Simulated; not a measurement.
# Stack of 1T-PbI2 under stanene, unshifted in a perpendicular field, part 2 of 4

Wanted: the out-of-plane response of the stack of 1T-PbI2 under stanene, unshifted. A positive field points along +c.

Plane-wave DFT, PBE-D3(BJ), built-in PAW (the session's first sound run).

So far. Step 2 (Relaxing the slab): The lattice constant a goes from 4.665 to 4.604 Å.

### Step 3. Atoms held, field 0

A sawtooth potential applies the field, turning back in the middle of the vacuum. With the dipole correction the typed value is the field outside the slab. The induced dipole is small, so the SCF threshold is tight.

The cell differs from the one that the last finished run ended in (c 42.589 → 26.031 Å).

input.yaml

```yaml
crystal:
  lattice:
    - [4.6041384969, 0.0, 0.0]
    - [-2.3020692484, 3.9873009008, 0.0]
    - [0.0, 0.0, 26.0314819288]
  atoms:
    - { symbol: I, position: [0.6666666667, 0.3333333333, 0.3457352149] }
    - { symbol: Pb, position: [0.0, 0.0, 0.417596065] }
    - { symbol: I, position: [0.3333333333, 0.6666666667, 0.4898190234] }
    - { symbol: Sn, position: [0.6666666667, 0.3333333333, 0.6196636233] }
    - { symbol: Sn, position: [0.3333333333, 0.6666666667, 0.6542647851] }
kpoints:
  mp_grid: { grid: [12, 12, 1] }
  band_path:
    path: [[0, 0, 0], [0.5, 0, 0], [0.33333333, 0.33333333, 0], [0, 0, 0]]
    npoints: 16
hamiltonian:
  xc: pbe
  dispersion: d3bj
scf:
  occupations: { method: fermi_dirac, width: 0.02585 }
  convergence: { dr2_threshold: 1.0e-10 }
efield:
  axis: 3
  dipole_correction: true
  ramp_position: 0.97
  ramp_width: 0.06
  amplitude: 0
output:
  dos: { projected: true, e_range: [-6, 5] }
  bader: true
  write_potential: true
  write_density: true
  volumetric_format: npy
  elf: true
```

Started as:

```console
$ dft run input.yaml --threads 4 --pin off --max-ram 6144MiB --backend cpu --events-out ev --progress --plain --runs-dir out
```

Numbers of over 12 decimals in the logs are rounded to 6 here.

Log:

```text
[...]
Crystal: 5 atoms, lattice volume = 477.888 Å³
Basis set: ecut = 420 eV, 9369 PW (Γ)
Bands: 46, of which v1, the nominal top of the filled ones, is band 38 counted from 1 (37 counted from 0)
Symmetry: 6 space group operations
[...]
k-points: 19 of 144 (time reversal used)
[...]
SCF iter   1: F=—  HF=-38982.973961 eV  |F-HF|=—  |Δ(HF+E_count)|=         —  Δρ=1.19e-3  dr2=6.31e-2  ethr=1.77e-3  p=0.038 e·Å  D=1.43e-2 V/Å  ΔV_dip=-0.37 eV  dr2_dipole=1.08e-2  V_vac-E_F(+/−)=4.48/4.85 eV  ⟨swp⟩=12.1  Hψ=4740  notcnv=0  defer=1
efield: sawtooth ramp at fractional position 0.9700 (set: `efield.ramp_position`, or a place that a band, a saddle search or an elastic batch's reference lends), width 0.0600; the density the first Hamiltonian is built on has a dipole p = 0.038 e·Å; the dipole correction subtracts the counter field D = 1.43e-2 V/Å, which shifts the + side's vacuum level by -0.37 eV against the − side's; the planar-averaged density in the ramp window peaks in size at 9.3e-6 e/Å³
[...]
SCF iter   2: F=—  HF=-38983.074189 eV  |F-HF|=—  |Δ(HF+E_count)|=   1.00e-1  Δρ=3.50e-3  dr2=8.14e-1  ethr=8.30e-5  p=-0.099 e·Å  D=-3.76e-2 V/Å  ΔV_dip=0.98 eV  dr2_dipole=2.32e-1  V_vac-E_F(+/−)=4.28/3.31 eV  ⟨swp⟩=5.9  Hψ=2072  notcnv=0  defer=56
[...]
SCF iter  13: F=-38982.962936 eV  HF=-38982.962936 eV  |F-HF|=1.46e-11  |Δ(HF+E_count)|=  7.28e-12  Δρ=2.92e-8  dr2=7.28e-12  ethr=1.00e-12  p=0.007 e·Å  D=2.47e-3 V/Å  ΔV_dip=-0.06 eV  dr2_dipole=8.08e-13  V_vac-E_F(+/−)=4.30/4.36 eV  ⟨swp⟩=2.3  Hψ=1676  notcnv=0
SCF 1 converged in 13 iterations: F = -38982.962936 eV  dr2 = 7.28e-12
[...]
NSCF: frozen V_eff on 49 k-points
efield: sawtooth ramp at fractional position 0.9700 (kept from the solve that this one continues, or follows in the run), width 0.0600; the density the first Hamiltonian is built on has a dipole p = 0.007 e·Å; the dipole correction subtracts the counter field D = 2.47e-3 V/Å, which shifts the + side's vacuum level by -0.06 eV against the − side's; the planar-averaged density in the ramp window peaks in size at 1.4e-6 e/Å³
[...]
SCF converged after 13 iterations
Free energy (F): -38982.962936 eV
[...]
Internal energy: -38982.962158 eV  (E = F + TS)
E sigma→0 (E₀):  -38982.962547 eV
Entropy (-TS):   -0.000778 eV (-0.156 meV/atom)
Fermi energy:    0.311639 eV
Dipole field:    D = 0.002467 V/Å  (p = 0.006516 e·Å, saw-weighted, corrected)
Work function:   Φ+ = 4.2997 eV   Φ− = 4.3639 eV
Levels:          The Fermi level and band energies are counted from a zero that moves with the ramp; work functions are not
[...]
--- Band table (eV; the first three rows and the last of 19) ---
  k-point 0: bands = [... 34 lower, -2.2718, -1.9441, 0.2330, 0.2330, 0.7856, 1.0043, 1.7629, 1.7629, ... 4 higher]
  k-point 1: bands = [... 34 lower, -2.2522, -1.8796, -0.3687, 0.1014, 1.0215, 1.5909, 1.7430, 1.8291, ... 4 higher]
  k-point 2: bands = [... 34 lower, -2.2527, -1.8156, -0.8808, -0.2019, 1.2990, 1.8316, 1.9905, 2.1085, ... 4 higher]
  k-point 18: bands = [... 34 lower, -2.6245, -2.4368, -1.8499, 0.2650, 0.3495, 2.2841, 2.3286, 2.7694, ... 4 higher]
--- Bader charges: 5 sites ---
  site symbol  charge [e]  shift [e]
     0      I     -0.4686     0.0000
     1     Pb      0.9279     0.0000
     2      I     -0.4927     0.0000
     3     Sn      0.0205     0.0000
     4     Sn      0.0130     0.0000
  estimated error of the sums over rays = 3.7e-4 e
```

It took 39 s on 4 threads of Arm Neoverse V1, shared host; peak memory 1.3 GiB; 2.6 min of CPU time.

This step gave:

```
energy at zero smearing            : -38982.9625 eV
dipole along the normal            : 0.006516 e·Å
gap along the path                 : 0.08446 eV
smallest direct gap along the path : 0.08446 eV
step between the vacuum levels     : -0.06422 eV
ionisation energy, upper face      : 4.346 eV
electron affinity, upper face      : 4.262 eV
ionisation energy, lower face      : 4.410 eV
gap, the smaller of path and mesh  : 0.08446 eV
```

Running mean over a fixed 2.7 Å (it still follows the layers) of the planar mean; the ramp of the sawtooth is left out. Table of electron's electrostatic potential energy less the Fermi level by z:

z (Å), electron's electrostatic potential energy less the Fermi level (eV) and a bar from the least value:
```
      3.5       4.36 ##############################
      4.0       4.36 ##############################
      4.5       4.36 ##############################
      5.0       4.36 ##############################
      5.5       4.35 ##############################
      6.0       4.32 ##############################
      6.5       4.17 #############################
      7.0       3.58 ###########################
      7.5       2.62 ########################
      8.0       1.59 ####################
      8.5       0.42 ################
      9.0      -0.93 ###########
      9.5      -2.48 #####
     10.0      -3.50 ##
     10.5      -3.93 
     11.0      -3.99 
     11.5      -3.79 #
     12.0      -3.07 ###
     12.5      -1.76 ########
     13.0      -0.28 #############
     13.5       0.76 #################
     14.0       1.40 ###################
     14.5       1.44 ###################
     15.0       1.13 ##################
     15.5      -0.06 ##############
     16.0      -1.00 ###########
     16.5      -1.63 ########
     17.0      -1.25 ##########
     17.5      -0.36 #############
     18.0       1.04 ##################
     18.5       2.37 #######################
     19.0       3.34 ##########################
     19.5       4.01 #############################
     20.0       4.21 #############################
     20.5       4.28 ##############################
     21.0       4.29 ##############################
     21.5       4.30 ##############################
     22.0       4.30 ##############################
     22.5       4.30 ##############################
```

The density of states has structure finer than the step of the table below, so its rows give means over 0.2 eV, whole bins alone (the curve runs from -6 to 2.02 eV). Peaks (eV: height): -3.79: 9.52, -2.94: 14.7, -2.88: 10.00, -2.80: 14.9, -2.17: 14.0, 1.53: 7.87, 1.94: 20.9.

Density of states against energy, zero at the Fermi level of the run, which the smearing sets inside the gap; means over each step:

```csv
energy (eV),density of states (states/eV a cell)
-5.8,0.832
-5.6,0.719
-5.4,0.636
-5.2,0.560
-5.0,0.527
-4.8,1.47
-4.6,3.70
-4.4,3.24
-4.2,3.06
-4.0,4.17
-3.8,6.65
-3.6,4.62
-3.4,2.77
-3.2,2.48
-3.0,8.82
-2.8,8.78
-2.6,5.14
-2.4,3.36
-2.2,6.18
-2.0,1.23
-1.8,1.04
-1.6,1.31
-1.4,2.79
-1.2,2.29
-1.0,3.55
-0.8,2.73
-0.6,1.77
-0.4,1.27
-0.2,0.638
0.0,0.0378
0.2,0.276
0.4,0.919
0.6,2.35
0.8,1.68
1.0,2.18
1.2,3.24
1.4,4.53
1.6,4.49
1.8,6.89
```

Projected DOS per atom over height of the atomic layer and energy from the Fermi level. Layers: I Pb I Sn Sn from below.

Values in states/eV, 22 rows by 5 columns, each cell a mean:
```
0.76 3.97 0.75 0.67 0.91
0.42 2.64 0.41 0.46 0.52
0.16 1.12 0.14 0.52 0.56
0.05 0.31 0.03 0.70 0.71
0.02 0.04 0.00 0.42 0.48
0.00 0.00 0.00 0.08 0.08
0.01 0.01 0.02 0.57 0.51
0.03 0.04 0.07 1.10 1.10
0.04 0.05 0.16 1.31 1.39
0.02 0.02 0.09 0.97 1.01
0.05 0.02 0.06 0.46 0.47
1.70 0.48 1.46 0.38 0.39
2.05 0.24 1.73 0.39 0.33
4.54 0.22 3.91 0.23 0.20
1.13 0.36 1.13 0.08 0.07
1.73 0.93 2.06 0.27 0.23
1.29 0.90 1.56 0.26 0.24
0.93 0.79 1.09 0.23 0.22
0.57 0.57 0.64 0.24 0.24
0.00 0.00 0.01 0.26 0.26
0.00 0.00 0.01 0.33 0.32
0.00 0.00 0.01 0.44 0.43
```
Columns: height of the atomic layer (Å) from 9 to 17.0 (not evenly spaced); rows upwards: energy from the Fermi level (eV) from -5.96 to 1.96.

Electronic bands along the path, in eV, zero at the Fermi level of the run, which the smearing sets inside the gap:

```
  point  band 35  band 36  band 37  band 38  band 39  band 40  band 41  band 42
      Γ    -2.58    -2.26    -0.08    -0.08     0.47     0.69     1.45     1.45
halfway    -2.60    -2.19    -1.34    -0.85     1.10     1.52     1.85     1.94
      M    -2.71    -2.67    -1.36    -0.90     0.53     1.28     1.70     2.06
halfway    -2.90    -2.38    -2.17    -0.51     0.43     1.75     1.94     2.37
      K    -2.94    -2.75    -2.16    -0.05     0.04     1.97     2.02     2.46
halfway    -2.81    -2.12    -1.41    -1.21     1.39     1.59     1.73     2.16
      Γ    -2.58    -2.26    -0.08    -0.08     0.47     0.69     1.45     1.45
```

Valence density in the ca plane at fractional y = 0.333, with atoms of I and Sn within 0.2 Å of it. It is the smooth field of the valence electrons, not physical close to the nuclei.

Ten steps, logarithmic in the rise over the least value, from '0' (0 e/Å³) to '9' (17 e/Å³), each cell a mean:
```
00000122211000000000000001122110000000000000
00001234332100000000000012343210000000000000
00012468742100000000000124676310000000000000
00012589963100000000000136897420000000000000
00012489853100000000000125887420000000000000
00002356532100000000000013554210000000000000
00001223321100000000000011222110000000000000
00000011111000001110000001111110000000000000
00000000000111111111000000011111000000000000
00000000000111111211000000011111000000000000
00000000000111111111000000011111000000000000
00000001100011111111000000111110000000000000
```
Columns run along c (16.0 Å, from fractional 0.25 to 0.86 of the cell), rows up along a (4.6 Å). Atoms in or near the plane, at fractional coordinates: I at (0.35, 0.67), Sn at (0.62, 0.67).

Electrostatic potential energy in the ca plane at fractional y = 0.333, with atoms of I and Sn within 0.2 Å of it. With pseudopotentials it is smooth inside the atoms' cores, unlike the true potential.

Ten even steps from '0' (-17 eV) to '9' (5 eV), each cell a mean:
```
99999999999999999876678888889999999988666789
99999999999999998620026888999999999874001478
99999999999999997205402789999999999850584058
99999999999999996039930689999999999731999137
99999999999999996129921689999999999840898148
99999999999999998400004789999999999861120168
99999999999999999752257888899999999986424689
99999999999999999988888888888889999998877889
99999999999999999999988777788888999999988788
99999999999999999999988766777778899999987778
99999999999999999999988766777778899999988778
99999999999999999999888877788888999999888888
```
Columns run along c (16.0 Å, from fractional 0.07 to 0.69 of the cell; values clipped at the 3rd and 97th percentile), rows up along a (4.6 Å). Atoms in or near the plane, at fractional coordinates: I at (0.35, 0.67), Sn at (0.62, 0.67).

ELF in the ca plane at fractional y = 0.333, with atoms of I and Sn within 0.2 Å of it. It is the smooth field of the valence electrons, not physical close to the nuclei.

Ten even steps from '0' (0.00) to '9' (0.78), each cell a mean:
```
01368999985211124565200356556665432100000000
13689988888510001221001564434454321000000000
24799864578830000000003653102333311000000000
24799735368851000000015642000333211000000000
24799843368841000000004643001333211000000000
13699876789620000000002654323344321000000000
12579998897310012343101465444555421000000000
01246899863111125776410146666666542100000000
00012333311222247898620023455566653100000000
00000000001333247999840002344556653200000000
00000011111232247999730012345556653200000000
00124676532222236888520135566666542100000000
```
Columns run along c (16.0 Å, from fractional 0.25 to 0.86 of the cell), rows up along a (4.6 Å). Atoms in or near the plane, at fractional coordinates: I at (0.35, 0.67), Sn at (0.62, 0.67).

The gap is 0.08 eV, with the valence edge 4.35 eV and the conduction edge 4.26 eV under the upper vacuum level. Spin-orbit coupling, left out in this run, matters for the bands of elements this heavy.

### Step 4. Single point, field 0.1 V/Å

input.yaml: that of step 3 with these lines changed.

```diff
@@ -27,6 +27,4 @@
   ramp_width: 0.06
-  amplitude: 0
+  amplitude: 0.1
 output:
-  dos: { projected: true, e_range: [-6, 5] }
-  bader: true
   write_potential: true
@@ -34,2 +32 @@
   volumetric_format: npy
-  elf: true
```

Log:

```text
[...]
Crystal: 5 atoms, lattice volume = 477.888 Å³
Basis set: ecut = 420 eV, 9369 PW (Γ)
Bands: 46, of which v1, the nominal top of the filled ones, is band 38 counted from 1 (37 counted from 0)
Symmetry: 6 space group operations
[...]
k-points: 19 of 144 (time reversal used)
[...]
k-point 0: bands = [... 34 lower, -2.2985, -1.9438, 0.2936, 0.2936, 0.7688, 1.0642, 1.7403, 1.7403, ... 4 higher]
  k-point 1: bands = [... 34 lower, -2.2781, -1.8969, -0.3090, 0.1621, 0.9999, 1.6110, 1.7690, 1.8064, ... 4 higher]
  k-point 2: bands = [... 34 lower, -2.2779, -1.8387, -0.8252, -0.1411, 1.2790, 1.8154, 1.9677, 2.1737, ... 4 higher]
  k-point 18: bands = [... 34 lower, -2.6557, -2.3829, -1.8678, 0.3207, 0.4136, 2.2621, 2.3069, 2.7480, ... 4 higher]
[key lines of the parts left out:]
SCF converged after 14 iterations
Free energy (F): -38982.968477 eV
Fermi energy:    0.372099 eV
Dipole field:    D = 0.039500 V/Å  (p = 0.104319 e·Å, saw-weighted, corrected)
```

Elapsed: 32 s, on 4 threads; peak memory 1.1 GiB.

The dipole is 0.104 e·Å, 0.0978 e·Å from its value without field, and the gap 0.093 eV.

### Step 5. Single point, field -0.1 V/Å

input.yaml: that of step 4 with these lines changed.

```diff
@@ -27,3 +27,3 @@
   ramp_width: 0.06
-  amplitude: 0.1
+  amplitude: -0.1
 output:
```

Log:

```text
[...]
Crystal: 5 atoms, lattice volume = 477.888 Å³
Basis set: ecut = 420 eV, 9369 PW (Γ)
Bands: 46, of which v1, the nominal top of the filled ones, is band 38 counted from 1 (37 counted from 0)
Symmetry: 6 space group operations
[...]
k-points: 19 of 144 (time reversal used)
[...]
k-point 0: bands = [... 34 lower, -2.2439, -1.9409, 0.1701, 0.1701, 0.7956, 0.9479, 1.7852, 1.7852, ... 4 higher]
  k-point 1: bands = [... 34 lower, -2.2257, -1.8609, -0.4305, 0.0385, 1.0423, 1.5474, 1.7362, 1.8514, ... 4 higher]
  k-point 2: bands = [... 34 lower, -2.2273, -1.7930, -0.9375, -0.2648, 1.3177, 1.8447, 2.0130, 2.0408, ... 4 higher]
  k-point 18: bands = [... 34 lower, -2.5936, -2.4943, -1.8308, 0.2071, 0.2832, 2.3058, 2.3500, 2.7900, ... 4 higher]
[key lines of the parts left out:]
SCF converged after 13 iterations
Free energy (F): -38982.967172 eV
Fermi energy:    0.249023 eV
Dipole field:    D = -0.034542 V/Å  (p = -0.091225 e·Å, saw-weighted, corrected)
```

It took 31 s on 4 threads; peak memory 1.1 GiB; 2 min of CPU time.

The dipole is -0.0912 e·Å, -0.0977 e·Å from its value without field, and the gap 0.076 eV.

### Step 6. Atoms held, field 0.2 V/Å

input.yaml: that of step 5 with these lines changed.

```diff
@@ -27,3 +27,3 @@
   ramp_width: 0.06
-  amplitude: -0.1
+  amplitude: 0.2
 output:
```

Log:

```text
[...]
Crystal: 5 atoms, lattice volume = 477.888 Å³
Basis set: ecut = 420 eV, 9369 PW (Γ)
Bands: 46, of which v1, the nominal top of the filled ones, is band 38 counted from 1 (37 counted from 0)
Symmetry: 6 space group operations
[...]
k-points: 19 of 144 (time reversal used)
[...]
k-point 0: bands = [... 34 lower, -2.3238, -1.9403, 0.3519, 0.3519, 0.7491, 1.1237, 1.7176, 1.7176, ... 4 higher]
  k-point 1: bands = [... 34 lower, -2.3031, -1.9121, -0.2515, 0.2205, 0.9778, 1.6103, 1.7837, 1.8116, ... 4 higher]
  k-point 2: bands = [... 34 lower, -2.3027, -1.8621, -0.7712, -0.0828, 1.2578, 1.7972, 1.9448, 2.2362, ... 4 higher]
  k-point 18: bands = [... 34 lower, -2.6869, -2.3335, -1.8837, 0.3741, 0.4753, 2.2400, 2.2849, 2.7261, ... 4 higher]
[key lines of the parts left out:]
SCF converged after 14 iterations
Free energy (F): -38982.983805 eV
Fermi energy:    0.430289 eV
Dipole field:    D = 0.076586 V/Å  (p = 0.202263 e·Å, saw-weighted, corrected)
```

It took 32 s on 4 threads; peak memory 1.1 GiB.

The dipole is 0.202 e·Å, 0.196 e·Å from its value without field, and the gap 0.101 eV.

### Step 7. Atoms held, field -0.2 V/Å

input.yaml: that of step 6 with these lines changed.

```diff
@@ -27,3 +27,3 @@
   ramp_width: 0.06
-  amplitude: 0.2
+  amplitude: -0.2
 output:
```

Log:

```text
[...]
Crystal: 5 atoms, lattice volume = 477.888 Å³
Basis set: ecut = 420 eV, 9369 PW (Γ)
Bands: 46, of which v1, the nominal top of the filled ones, is band 38 counted from 1 (37 counted from 0)
Symmetry: 6 space group operations
[...]
k-points: 19 of 144 (time reversal used)
[...]
k-point 0: bands = [... 34 lower, -2.2150, -1.9342, 0.1050, 0.1050, 0.7870, 0.9065, 1.8071, 1.8071, ... 4 higher]
  k-point 1: bands = [... 34 lower, -2.1987, -1.8409, -0.4942, -0.0266, 1.0622, 1.4887, 1.7393, 1.8734, ... 4 higher]
  k-point 2: bands = [... 34 lower, -2.2017, -1.7712, -0.9951, -0.3298, 1.3345, 1.8533, 1.9713, 2.0351, ... 4 higher]
  k-point 18: bands = [... 34 lower, -2.5630, -2.5549, -1.8109, 0.1470, 0.2147, 2.3270, 2.3709, 2.8096, ... 4 higher]
[key lines of the parts left out:]
SCF converged after 13 iterations
Free energy (F): -38982.981181 eV
Fermi energy:    0.184374 eV
Dipole field:    D = -0.071545 V/Å  (p = -0.188948 e·Å, saw-weighted, corrected)
```

Run time: 32 s. Hardware: 4 threads; peak memory 1.1 GiB; 2.1 min of CPU time.

The dipole is -0.189 e·Å, -0.195 e·Å from its value without field, and the gap 0.068 eV.

### Step 8. Single point, field 0.35 V/Å

input.yaml: that of step 7 with these lines changed.

```diff
@@ -27,4 +27,6 @@
   ramp_width: 0.06
-  amplitude: -0.2
+  amplitude: 0.35
 output:
+  dos: { projected: true, e_range: [-6, 5] }
+  bader: true
   write_potential: true
@@ -32 +34,2 @@
   volumetric_format: npy
+  elf: true
```

Log:

```text
[...]
Crystal: 5 atoms, lattice volume = 477.888 Å³
Basis set: ecut = 420 eV, 9369 PW (Γ)
Bands: 46, of which v1, the nominal top of the filled ones, is band 38 counted from 1 (37 counted from 0)
Symmetry: 6 space group operations
[...]
k-points: 19 of 144 (time reversal used)
[...]
k-point 18: bands = [... 34 lower, -2.7336, -2.2699, -1.9015, 0.4495, 0.5631, 2.2069, 2.2517, 2.6926, ... 4 higher]
--- Bader charges: 5 sites ---
  site symbol  charge [e]  shift [e]
     0      I     -0.4924     0.0000
     1     Pb      0.9239     0.0000
     2      I     -0.4820     0.0000
     3     Sn      0.0054     0.0000
     4     Sn      0.0451     0.0000
  estimated error of the sums over rays = 3.8e-4 e
[key lines of the parts left out:]
SCF converged after 17 iterations
Free energy (F): -38983.025185 eV
Fermi energy:    0.512991 eV
Dipole field:    D = 0.132353 V/Å  (p = 0.349542 e·Å, saw-weighted, corrected)
```

Elapsed: 43 s, on 4 threads; peak memory 1.2 GiB.

The dipole is 0.350 e·Å, 0.343 e·Å from its value without field, and the gap 0.114 eV.

(Part 2 of 4 ends here.)

[Logs are printed without paths, hosts, clocks, repeated set-up lines and the standing remarks that a program may print on its own settings, such as how far it seeks lower states.]

[Hosts, paths, dates, database ids (printed as entryN), source tags and the programs' standing remarks are cut or masked in the printed files.]

[Maps of the electrostatic potential energy from the program leave out the sawtooth potential of an applied field or a dipole correction, so their vacuum need not be flat; planar profiles and work functions include it.]
